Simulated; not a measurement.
## (CH2)2 chain with amine ends, between Au atomic chains under bias

Wanted: I(V), the voltage drop and T(E, V).

Main program and level: unnamed code; DFT PBE, plane waves, PAW; relaxation of a junction, electrodes held but for their tips, in the first sound run; inputs show where later runs differ.

## (1) The structure

The cell holds 44 atoms: 32 Au, 2 N, 2 C and 8 H. Its edges and angles: a = 8.400 Å, b = 6.000 Å, c = 99.463 Å, α = 90.0°, β = 90.0°, γ = 90.0°. Electrodes: Au atomic chain; the apex atoms were set 7.463 Å apart; the free molecule is NCCN. Regions: lower lead, 16 atoms (16 Au); bridge, 12 atoms (2 N, 2 C and 8 H); upper lead, 16 atoms (16 Au). Vacuum lies along a, b and c.

## (2) Relaxation of the scattering region

The bridge and the electrodes' tips relax, while 28 atoms stay at the lead's spacing, so that the ends still repeat as a lead. The cutoff is set under the files' recommended one to save time.

The input, input.yaml:

```yaml
crystal:
  lattice:
    - [8.4, 0.0, 0.0]
    - [0.0, 6.0, 0.0]
    - [0.0, 0.0, 99.462616427]
  atoms:
    - { symbol: Au, position: [0.499999581, 0.49999769, 0.0] }
    - { symbol: Au, position: [0.499999581, 0.49999769, 0.026140475] }
    - { symbol: Au, position: [0.499999581, 0.49999769, 0.052280949] }
    - { symbol: Au, position: [0.499999581, 0.49999769, 0.078421424] }
    - { symbol: Au, position: [0.499999581, 0.49999769, 0.104561898] }
    - { symbol: Au, position: [0.499999581, 0.49999769, 0.130702373] }
    - { symbol: Au, position: [0.499999581, 0.49999769, 0.156842848] }
    - { symbol: Au, position: [0.499999581, 0.49999769, 0.182983322] }
    - { symbol: Au, position: [0.499999581, 0.49999769, 0.209123797] }
    - { symbol: Au, position: [0.499999581, 0.49999769, 0.235264272] }
    - { symbol: Au, position: [0.499999581, 0.49999769, 0.261404746] }
    - { symbol: Au, position: [0.499999581, 0.49999769, 0.287545221] }
    - { symbol: Au, position: [0.499999581, 0.49999769, 0.313685695] }
    - { symbol: Au, position: [0.499999581, 0.49999769, 0.33982617] }
    - { symbol: Au, position: [0.499999581, 0.49999769, 0.365966645] }
    - { symbol: Au, position: [0.499999581, 0.49999769, 0.392107119] }
    - { symbol: "N", position: [0.408797912, 0.499997882, 0.41264006] }
    - { symbol: C, position: [0.526063383, 0.49999876, 0.422284148] }
    - { symbol: C, position: [0.473936548, 0.500000035, 0.436959454] }
    - { symbol: "N", position: [0.59120179, 0.499998346, 0.446603559] }
    - { symbol: H, position: [0.345685718, 0.40149833, 0.41426989] }
    - { symbol: H, position: [0.345685054, 0.598496742, 0.414269836] }
    - { symbol: H, position: [0.592466433, 0.393268055, 0.420427019] }
    - { symbol: H, position: [0.592466166, 0.606729434, 0.420426912] }
    - { symbol: H, position: [0.407532094, 0.393270793, 0.438816659] }
    - { symbol: H, position: [0.407535198, 0.606731945, 0.438816601] }
    - { symbol: H, position: [0.654313659, 0.401498561, 0.444973742] }
    - { symbol: H, position: [0.654314946, 0.598497238, 0.444973837] }
    - { symbol: Au, position: [0.499999581, 0.49999769, 0.467136479] }
    - { symbol: Au, position: [0.499999581, 0.49999769, 0.493276954] }
    - { symbol: Au, position: [0.499999581, 0.49999769, 0.519417428] }
    - { symbol: Au, position: [0.499999581, 0.49999769, 0.545557903] }
    - { symbol: Au, position: [0.499999581, 0.49999769, 0.571698377] }
    - { symbol: Au, position: [0.499999581, 0.49999769, 0.597838852] }
    - { symbol: Au, position: [0.499999581, 0.49999769, 0.623979327] }
    - { symbol: Au, position: [0.499999581, 0.49999769, 0.650119801] }
    - { symbol: Au, position: [0.499999581, 0.49999769, 0.676260276] }
    - { symbol: Au, position: [0.499999581, 0.49999769, 0.702400751] }
    - { symbol: Au, position: [0.499999581, 0.49999769, 0.728541225] }
    - { symbol: Au, position: [0.499999581, 0.49999769, 0.7546817] }
    - { symbol: Au, position: [0.499999581, 0.49999769, 0.780822174] }
    - { symbol: Au, position: [0.499999581, 0.49999769, 0.806962649] }
    - { symbol: Au, position: [0.499999581, 0.49999769, 0.833103124] }
    - { symbol: Au, position: [0.499999581, 0.49999769, 0.859243598] }
kpoints:
  mp_grid: { grid: [1, 1, 1] }
scf:
  occupations: { method: fermi_dirac, width: 0.1 }
hamiltonian:
  xc: pbe
relax:
  constraints:
    - { sites: [0, 1, 2, 3, 4, 5, 6, 7, 8, 9, 10, 11, 12, 13, 30, 31, 32, 33, 34, 35, 36, 37, 38, 39, 40, 41, 42, 43] }
  f_tol: 0.07
  max_steps: 30
basis:
  ecutwfc: "340 eV"
```

Run with:

```sh
$ dft run input.yaml --threads 8 --pin off --max-ram 16384MiB --backend cpu --events-out ev --progress --plain --runs-dir out
```

Numbers of over 12 decimals in the logs are rounded to 6 here.

What it wrote:

```text
Warning: the atoms were moved onto the symmetric positions of the space group found under crystal.symmetry.tolerance 1.0e-5 (fractional; no operation is sought that the atoms, as they stand in a round, miss by more than twice it, and no atom is moved by as much as it), and the run uses the moved positions. Before a round's move an operation carried an atom to 4.84e-5 Å from where it should land, the largest such dist [...]
Warning: basis.ecutwfc = 340 eV is below the records' recommended 420 eV, and the density's cutoff is lower with it unless basis.ecutrho_ratio is high enough to keep the records' density cutoff: compare with a run at a higher cutoff
Engine: dft, aarch64-unknown-linux-gnu
Pseudopotentials: kind: paw
Pseudopotential: Au, paw, valence charge 19, recommended cutoff 420 eV (normal), Au.paw
Pseudopotential: N, paw, valence charge 5, recommended cutoff 420 eV (normal), N.paw
Pseudopotential: C, paw, valence charge 4, recommended cutoff 420 eV (normal), C.paw
Pseudopotential: H, paw, valence charge 1, recommended cutoff 420 eV (normal), H.paw
Functional definition: PBE
  parameter kappa = 0.804
  parameter beta = 0.066725
  exchange = pbe_x(kappa = kappa, mu = beta*pi^2/3)
  correlation = pbe_c(beta = beta)
Crystal: 44 atoms, lattice volume = 5012.916 Å³
Basis set: ecut = 340 eV, 71173 PW (Γ), exchange–correlation on 108×80×1200 points (8 copies of the dense FFT grid, shifted against one another)
Bands: 381, of which v1, the nominal top of the filled ones, is band 317 counted from 1 (316 counted from 0)
Symmetry: 4 space group operations
Space group: P2/m (ITA 10), of the structure as read, at distance tolerance 1.7e-4 Å
k-points: 1
Non-local potential: Au, projectors of the file, l = 0: 3, l = 1: 2, l = 2: 2, l = 3: 1
Non-local potential: N, projectors of the file, l = 0: 2, l = 1: 2, l = 2: 1
Non-local potential: C, projectors of the file, l = 0: 2, l = 1: 2, l = 2: 1
Non-local potential: H, projectors of the file, l = 0: 2, l = 1: 1
PAW form: soft (Blöchl's): semilocal exchange-correlation on the pseudo side does not see the compensation charge
PAW one-centre angular grid: Au, 590 points (default); XC on 64 Gauss nodes
PAW one-centre angular grid: N, 110 points (default); XC on 64 Gauss nodes
PAW one-centre angular grid: C, 110 points (default); XC on 64 Gauss nodes
PAW one-centre angular grid: H, 110 points (default); XC on 64 Gauss nodes
Initial density: superposition of atomic densities (neutral atoms: chi_scale 0, normalization atom), corrected by the library's trained network
Initial wavefunctions: pseudopotential atomic-orbital guess
Functional: x = pbe(κ = 0.804, μ = 0.219515), c = pbe(β = 0.066725)
SCF iter   1: F=—  HF=-422118.937172 eV  |F-HF|=—  |Δ(HF+E_count)|=         —  Δρ=3.68e-3  dr2=1.62e1  ethr=1.77e-3  ⟨swp⟩=8.0  Hψ=1988  notcnv=0  defer=20
preconditioner: auto → LDOS  [metal: Δε(μ)=0.326 eV  Ē_g=6.591 eV  σ=0.100 eV  W_gap=0.49  n_scr=618 (ndim 8)  ℏωp=10.1 eV  f_vac=0.726  D(μ)=33.14/eV (n_scr^D=102)  β→1.0]
SCF iter   2: F=—  HF=-422118.574530 eV  |F-HF|=—  |Δ(HF+E_count)|=   3.63e-1  Δρ=2.45e-3  dr2=4.14e-1  ethr=1.77e-3  ⟨swp⟩=2.0  Hψ=637  notcnv=0  defer=48
SCF iter   3: F=—  HF=-422118.595233 eV  |F-HF|=—  |Δ(HF+E_count)|=   2.07e-2  Δρ=1.99e-3  dr2=3.08e-1  ethr=6.52e-5  ⟨swp⟩=2.0  Hψ=772  notcnv=0  defer=48
SCF iter   4: F=—  HF=-422118.535639 eV  |F-HF|=—  |Δ(HF+E_count)|=   5.96e-2  Δρ=3.53e-4  dr2=2.93e-2  ethr=4.86e-5  ⟨swp⟩=2.0  Hψ=652  notcnv=0  defer=48
SCF iter   5: F=—  HF=-422118.537109 eV  |F-HF|=—  |Δ(HF+E_count)|=   1.47e-3  Δρ=2.13e-4  dr2=8.00e-3  ethr=4.63e-6  ⟨swp⟩=2.0  Hψ=413  notcnv=0  defer=48
SCF iter   6: F=—  HF=-422118.536904 eV  |F-HF|=—  |Δ(HF+E_count)|=   2.05e-4  Δρ=9.62e-5  dr2=1.23e-3  ethr=1.26e-6  ⟨swp⟩=2.0  Hψ=520  notcnv=0  defer=48
SCF iter   7: F=—  HF=-422118.536872 eV  |F-HF|=—  |Δ(HF+E_count)|=   3.18e-5  Δρ=5.48e-5  dr2=3.49e-4  ethr=1.94e-7  ⟨swp⟩=2.0  Hψ=375  notcnv=0  defer=48
SCF iter   8: F=-422118.536879 eV  HF=-422118.536909 eV  |F-HF|=3.01e-5  |Δ(HF+E_count)|=   3.71e-5  Δρ=2.54e-5  dr2=6.45e-5  ethr=1.58e-8  ⟨swp⟩=3.0  Hψ=1224  notcnv=0
SCF 1 converged in 8 iterations: F = -422118.536879 eV  dr2 = 6.45e-5
  greatest PAW one-centre occupation: 1.001 electrons in one spin orbital (limit 2), on the Au atom at site 28 (counted from 0), in its partial waves of l = 0
relax step   1: F+E_penalty+E_count = -422118.53687925 eV  Δ(F+E_penalty+E_count) = +0.000e0 eV  max|allowed force component| = 1.801e1 eV/Å  Δτ_max = 0.0000 Å  (8 SCF iters, dr2 threshold 1.00e-4 eV, accepted)
Initial density: handed on by an earlier stage of this run
Initial wavefunctions: those handed on with the density
iter 1 solved again at ethr=1.02e-3 eV; its pass at ethr=3.10e-3 eV (dr2=6.50e0 eV) is discarded
SCF iter   1: F=—  HF=-422132.104889 eV  |F-HF|=—  |Δ(HF+E_count)|=         —  Δρ=1.29e-2  dr2=6.48e0  ethr=1.02e-3  ⟨swp⟩=1.0  Hψ=1665  notcnv=0  defer=23
preconditioner: auto → LDOS  [insulator: Δε(μ)=0.328 eV  Ē_g=6.501 eV  σ=0.100 eV  W_gap=0.59  n_scr=618 (ndim 8)  ℏωp=10.2 eV  f_vac=0.724  D(μ)=37.17/eV (n_scr^D=124)  ε∞_Penn≈3.5  β→1.0]
SCF iter   2: F=—  HF=-422132.100134 eV  |F-HF|=—  |Δ(HF+E_count)|=   4.76e-3  Δρ=9.66e-3  dr2=4.91e0  ethr=1.02e-3  ⟨swp⟩=5.0  Hψ=1388  notcnv=0  defer=46
SCF iter   3: F=—  HF=-422130.573112 eV  |F-HF|=—  |Δ(HF+E_count)|=    1.53e0  Δρ=1.13e-3  dr2=5.98e-2  ethr=7.74e-4  ⟨swp⟩=4.0  Hψ=853  notcnv=0  defer=45
SCF iter   4: F=—  HF=-422130.563066 eV  |F-HF|=—  |Δ(HF+E_count)|=   1.00e-2  Δρ=3.01e-4  dr2=3.63e-3  ethr=9.43e-6  ⟨swp⟩=3.0  Hψ=747  notcnv=0  defer=45
SCF iter   5: F=—  HF=-422130.563702 eV  |F-HF|=—  |Δ(HF+E_count)|=   6.37e-4  Δρ=8.63e-5  dr2=5.40e-4  ethr=5.73e-7  ⟨swp⟩=2.0  Hψ=653  notcnv=0  defer=45
SCF iter   6: F=—  HF=-422130.563754 eV  |F-HF|=—  |Δ(HF+E_count)|=   5.19e-5  Δρ=3.28e-5  dr2=1.10e-4  ethr=8.52e-8  ⟨swp⟩=2.0  Hψ=621  notcnv=0  defer=45
SCF iter   7: F=-422130.563736 eV  HF=-422130.563754 eV  |F-HF|=1.81e-5  |Δ(HF+E_count)|=   3.34e-8  Δρ=1.52e-5  dr2=3.17e-5  ethr=1.58e-8  ⟨swp⟩=3.0  Hψ=1235  notcnv=0
SCF 2 converged in 7 iterations: F = -422130.563736 eV  dr2 = 3.17e-5
relax step   2: F+E_penalty+E_count = -422130.56373635 eV  Δ(F+E_penalty+E_count) = -1.203e1 eV  max|allowed force component| = 2.445e0 eV/Å  Δτ_max = 0.1928 Å  (7 SCF iters, dr2 threshold 1.00e-4 eV, accepted)
iter 1 solved again at ethr=1.93e-4 eV; its pass at ethr=3.10e-3 eV (dr2=1.23e0 eV) is discarded
SCF iter   1: F=—  HF=-422131.584305 eV  |F-HF|=—  |Δ(HF+E_count)|=         —  Δρ=4.33e-3  dr2=8.77e-1  ethr=1.93e-4  ⟨swp⟩=1.0  Hψ=1444  notcnv=0  defer=46
[...]
SCF iter   1: F=—  HF=-422132.047151 eV  |F-HF|=—  |Δ(HF+E_count)|=         —  Δρ=2.65e-4  dr2=5.99e-3  ethr=3.35e-6  ⟨swp⟩=5.0  Hψ=780  notcnv=0  defer=37
preconditioner: auto → LDOS  [insulator: Δε(μ)=0.366 eV  Ē_g=6.302 eV  σ=0.100 eV  W_gap=0.61  n_scr=618 (ndim 8)  ℏωp=10.1 eV  f_vac=0.723  D(μ)=35.75/eV (n_scr^D=114)  ε∞_Penn≈3.6  β→1.0]
SCF iter   2: F=—  HF=-422132.046937 eV  |F-HF|=—  |Δ(HF+E_count)|=   2.14e-4  Δρ=1.45e-4  dr2=1.70e-3  ethr=9.44e-7  ⟨swp⟩=3.0  Hψ=702  notcnv=0  defer=36
SCF iter   3: F=—  HF=-422132.046472 eV  |F-HF|=—  |Δ(HF+E_count)|=   4.64e-4  Δρ=4.58e-5  dr2=2.05e-4  ethr=2.69e-7  ⟨swp⟩=3.0  Hψ=632  notcnv=0  defer=36
SCF iter   4: F=—  HF=-422132.046527 eV  |F-HF|=—  |Δ(HF+E_count)|=   5.47e-5  Δρ=9.12e-6  dr2=7.55e-6  ethr=3.24e-8  ⟨swp⟩=3.0  Hψ=590  notcnv=0  defer=36
SCF iter   5: F=—  HF=-422132.044674 eV  |F-HF|=—  |Δ(HF+E_count)|=   1.85e-3  Δρ=2.91e-6  dr2=1.14e-6  ethr=1.19e-9  ⟨swp⟩=3.0  Hψ=630  notcnv=0  defer=36
SCF iter   6: F=—  HF=-422132.044675 eV  |F-HF|=—  |Δ(HF+E_count)|=   7.10e-7  Δρ=1.05e-6  dr2=2.65e-7  ethr=1.79e-10  ⟨swp⟩=2.0  Hψ=625  notcnv=0  defer=36
SCF iter   7: F=-422132.044675 eV  HF=-422132.044675 eV  |F-HF|=1.21e-8  |Δ(HF+E_count)|=   2.96e-7  Δρ=5.17e-7  dr2=5.15e-8  ethr=1.58e-11  ⟨swp⟩=4.0  Hψ=1005  notcnv=0
SCF 11 converged in 7 iterations: F = -422132.044675 eV  dr2 = 5.15e-8
relax step  11: F+E_penalty+E_count = -422132.04467508 eV  Δ(F+E_penalty+E_count) = -9.929e-4 eV  max|allowed force component| = 3.615e-2 eV/Å  Δτ_max = 0.0124 Å  (7 SCF iters, accepted)
SCF converged after 7 iterations
Free energy (F): -422132.044675 eV
Harris-Foulkes:  -422132.044675 eV  (|F-HF|=1.21e-8)
Internal energy: -422130.769020 eV  (E = F + TS)
E sigma→0 (E₀):  -422131.406848 eV
Entropy (-TS):   -1.275655 eV (-28.992 meV/atom)
Fermi energy:    -3.181886 eV
--- Per-component energies (eV) ---
  E_band       = -19888.701465
  E_kinetic    = 19938.308869
  E_local      = -322798.643794  (includes V_loc(G=0)·N_el)
  E_nonlocal   = 2548.410607
  E_hartree    = 150596.398560
  E_xc         = -7517.061593
  E_vxc        = -9069.856195  (∫ρ·V_xc dr)
  E_paw        = -311107.029661  (= ΣΔE_a)
  E_vpaw       = -11699.855349  (= ΣTr[D̂ρ^β])
  E_aug_tail   = 0.102305  (compensation charges beyond the density's cutoff)
  E_ewald      = 46208.745686
  E_smearing   = -1.275655  (= −TS)
  E_closure    = -0.000000  (closes the sum)
  Σ components = -422132.044675   (vs F -422132.044675, Δ=0.00e0)
--- Forces (eV/Å), atoms counted from 1 ---
  atom   1  Au     0.00002602     0.00000000     0.47468361
  atom   2  Au    -0.00008137     0.00000000    -0.41950975
  atom   3  Au     0.00003440     0.00000000     0.11329902
  atom   4  Au     0.00022603     0.00000000    -0.01795496
  atom   5  Au    -0.00011681     0.00000000    -0.01490464
  atom   6  Au    -0.00059299     0.00000000     0.03046996
  atom   7  Au    -0.00000754     0.00000000    -0.04174402
  atom   8  Au     0.00210871     0.00000000     0.04188709
  atom   9  Au     0.00150480     0.00000000    -0.02900240
  atom  10  Au    -0.00854495     0.00000000     0.00361176
  atom  11  Au    -0.01007432     0.00000000     0.02259169
  atom  12  Au     0.02992891     0.00000000    -0.11430075
  atom  13  Au     0.08480187     0.00000000     0.25333029
  atom  14  Au    -0.11552936     0.00000000     0.16055690
  atom  15  Au     0.01160682     0.00000000    -0.00983464
  atom  16  Au    -0.00980914     0.00000000     0.01208631
  atom  17  N      0.01179755     0.00000000     0.03200792
  atom  18  C     -0.03615079     0.00000000    -0.00509985
  atom  19  C      0.03615079     0.00000000     0.00509985
  atom  20  N     -0.01179755     0.00000000    -0.03200792
  atom  21  H     -0.00297567    -0.01041874    -0.00586408
  atom  22  H     -0.00297567     0.01041874    -0.00586408
  atom  23  H      0.01196273    -0.00680400     0.00034400
  atom  24  H      0.01196273     0.00680400     0.00034400
  atom  25  H     -0.01196273    -0.00680400    -0.00034400
  atom  26  H     -0.01196273     0.00680400    -0.00034400
  atom  27  H      0.00297567    -0.01041874     0.00586408
  atom  28  H      0.00297567     0.01041874     0.00586408
  atom  29  Au     0.00980914     0.00000000    -0.01208631
  atom  30  Au    -0.01160682     0.00000000     0.00983464
  atom  31  Au     0.11552936     0.00000000    -0.16055690
  atom  32  Au    -0.08480187     0.00000000    -0.25333029
  atom  33  Au    -0.02992891     0.00000000     0.11430075
  atom  34  Au     0.01007432     0.00000000    -0.02259169
  atom  35  Au     0.00854495     0.00000000    -0.00361176
  atom  36  Au    -0.00150480     0.00000000     0.02900240
  atom  37  Au    -0.00210871     0.00000000    -0.04188709
  atom  38  Au     0.00000754     0.00000000     0.04174402
  atom  39  Au     0.00059299     0.00000000    -0.03046996
  atom  40  Au     0.00011681     0.00000000     0.01490464
  atom  41  Au    -0.00022603     0.00000000     0.01795496
  atom  42  Au    -0.00003440     0.00000000    -0.11329902
  atom  43  Au     0.00008137     0.00000000     0.41950975
  atom  44  Au    -0.00002602     0.00000000    -0.47468361
  max |Σ_I F_I| component: 5.55e-17 eV/Å
--- Relaxed structure (11 steps of the walk, 11 accepted, 0 SCFs on fresh bases) ---
  F+E_penalty+E_count = -422132.04467508 eV   max|allowed force component| = 3.615e-2 eV/Å
  atoms:
    - { symbol: Au, position: [0.500000, 0.5, 3.0227272463375825e-9] }
    - { symbol: Au, position: [0.500000, 0.5, 0.026140] }
    - { symbol: Au, position: [0.500000, 0.5, 0.052281] }
    - { symbol: Au, position: [0.500000, 0.5, 0.078421] }
    - { symbol: Au, position: [0.500000, 0.5, 0.104562] }
    - { symbol: Au, position: [0.500000, 0.5, 0.130702] }
    - { symbol: Au, position: [0.500000, 0.5, 0.156843] }
    - { symbol: Au, position: [0.500000, 0.5, 0.182983] }
    - { symbol: Au, position: [0.500000, 0.5, 0.209124] }
    - { symbol: Au, position: [0.500000, 0.5, 0.235264] }
    - { symbol: Au, position: [0.500000, 0.5, 0.261405] }
    - { symbol: Au, position: [0.500000, 0.5, 0.287545] }
    - { symbol: Au, position: [0.500000, 0.5, 0.313686] }
    - { symbol: Au, position: [0.500000, 0.5, 0.339826] }
    - { symbol: Au, position: [0.619474, 0.5, 0.364539] }
    - { symbol: Au, position: [0.529614, 0.5, 0.389141] }
    - { symbol: N, position: [0.441028, 0.5, 0.410783] }
    - { symbol: C, position: [0.545289, 0.5, 0.422854] }
    - { symbol: C, position: [0.454711, 0.5, 0.436390] }
    - { symbol: N, position: [0.558972, 0.5, 0.448460] }
    - { symbol: H, position: [0.368101, 0.363303, 0.410811] }
    - { symbol: H, position: [0.368101, 0.636697, 0.410811] }
    - { symbol: H, position: [0.622654, 0.352580, 0.422153] }
    - { symbol: H, position: [0.622654, 0.647420, 0.422153] }
    - { symbol: H, position: [0.377346, 0.352580, 0.437091] }
    - { symbol: H, position: [0.377346, 0.647420, 0.437091] }
    - { symbol: H, position: [0.631899, 0.363303, 0.448432] }
    - { symbol: H, position: [0.631899, 0.636697, 0.448432] }
    - { symbol: Au, position: [0.470386, 0.5, 0.470103] }
    - { symbol: Au, position: [0.380526, 0.5, 0.494704] }
    - { symbol: Au, position: [0.500000, 0.5, 0.519417] }
    - { symbol: Au, position: [0.500000, 0.5, 0.545558] }
    - { symbol: Au, position: [0.500000, 0.5, 0.571698] }
    - { symbol: Au, position: [0.500000, 0.5, 0.597839] }
    - { symbol: Au, position: [0.500000, 0.5, 0.623979] }
    - { symbol: Au, position: [0.500000, 0.5, 0.650120] }
    - { symbol: Au, position: [0.500000, 0.5, 0.676260] }
    - { symbol: Au, position: [0.500000, 0.5, 0.702401] }
    - { symbol: Au, position: [0.500000, 0.5, 0.728541] }
    - { symbol: Au, position: [0.500000, 0.5, 0.754682] }
    - { symbol: Au, position: [0.500000, 0.5, 0.780822] }
    - { symbol: Au, position: [0.500000, 0.5, 0.806963] }
    - { symbol: Au, position: [0.500000, 0.5, 0.833103] }
    - { symbol: Au, position: [0.500000, 0.5, 0.859244] }
```

Run time: 2.8 min. Hardware: 8 threads of Arm Neoverse V2, shared host; peak memory 4 GiB.

Step by step:

```csv
step,energy less that of the first step (eV),largest force component (eV/Å)
1,0.0000,18.0107
2,-12.0269,2.4449
3,-12.8998,0.5913
4,-13.1542,0.4261
5,-13.2758,0.2645
6,-13.3596,0.1821
7,-13.4332,0.0731
8,-13.4842,0.0999
9,-13.5037,0.1249
10,-13.5068,0.0751
11,-13.5078,0.0362
```

Forces are held to the 4 operations that the run works with; a distortion that breaks them can't arise in this run.

The atoms that moved most (Å):

```
atom      dx      dy      dz  length
Au15   1.004   0.000  -0.142   1.014
Au30  -1.004   0.000   0.142   1.014
 H22   0.188   0.229  -0.344   0.454
 H28  -0.188   0.229   0.344   0.454
 H21   0.188  -0.229  -0.344   0.454
 H27  -0.188  -0.229   0.344   0.454
 H24   0.254   0.244   0.172   0.392
 H26  -0.254   0.244  -0.172   0.392
```

This step gave:

| Property | Result |
| --- | --- |
| energy at zero smearing | -422131.4068 eV |

The largest force component on a free atom ends at 0.036 eV/Å, under the limit of 0.07. The apex atoms end 8.07 Å apart, and their nearest bridge atoms lie at 2.28 Å (Au–N) and 2.28 Å (Au–N).

[end of part 1 of 3]

[Logs are printed without paths, hosts, clocks, repeated set-up lines and the standing remarks that a program may print on its own settings, such as how far it seeks lower states.]

[Hosts, paths, dates, database ids (printed as entryN), source tags and the programs' standing remarks are cut or masked in the printed files.]
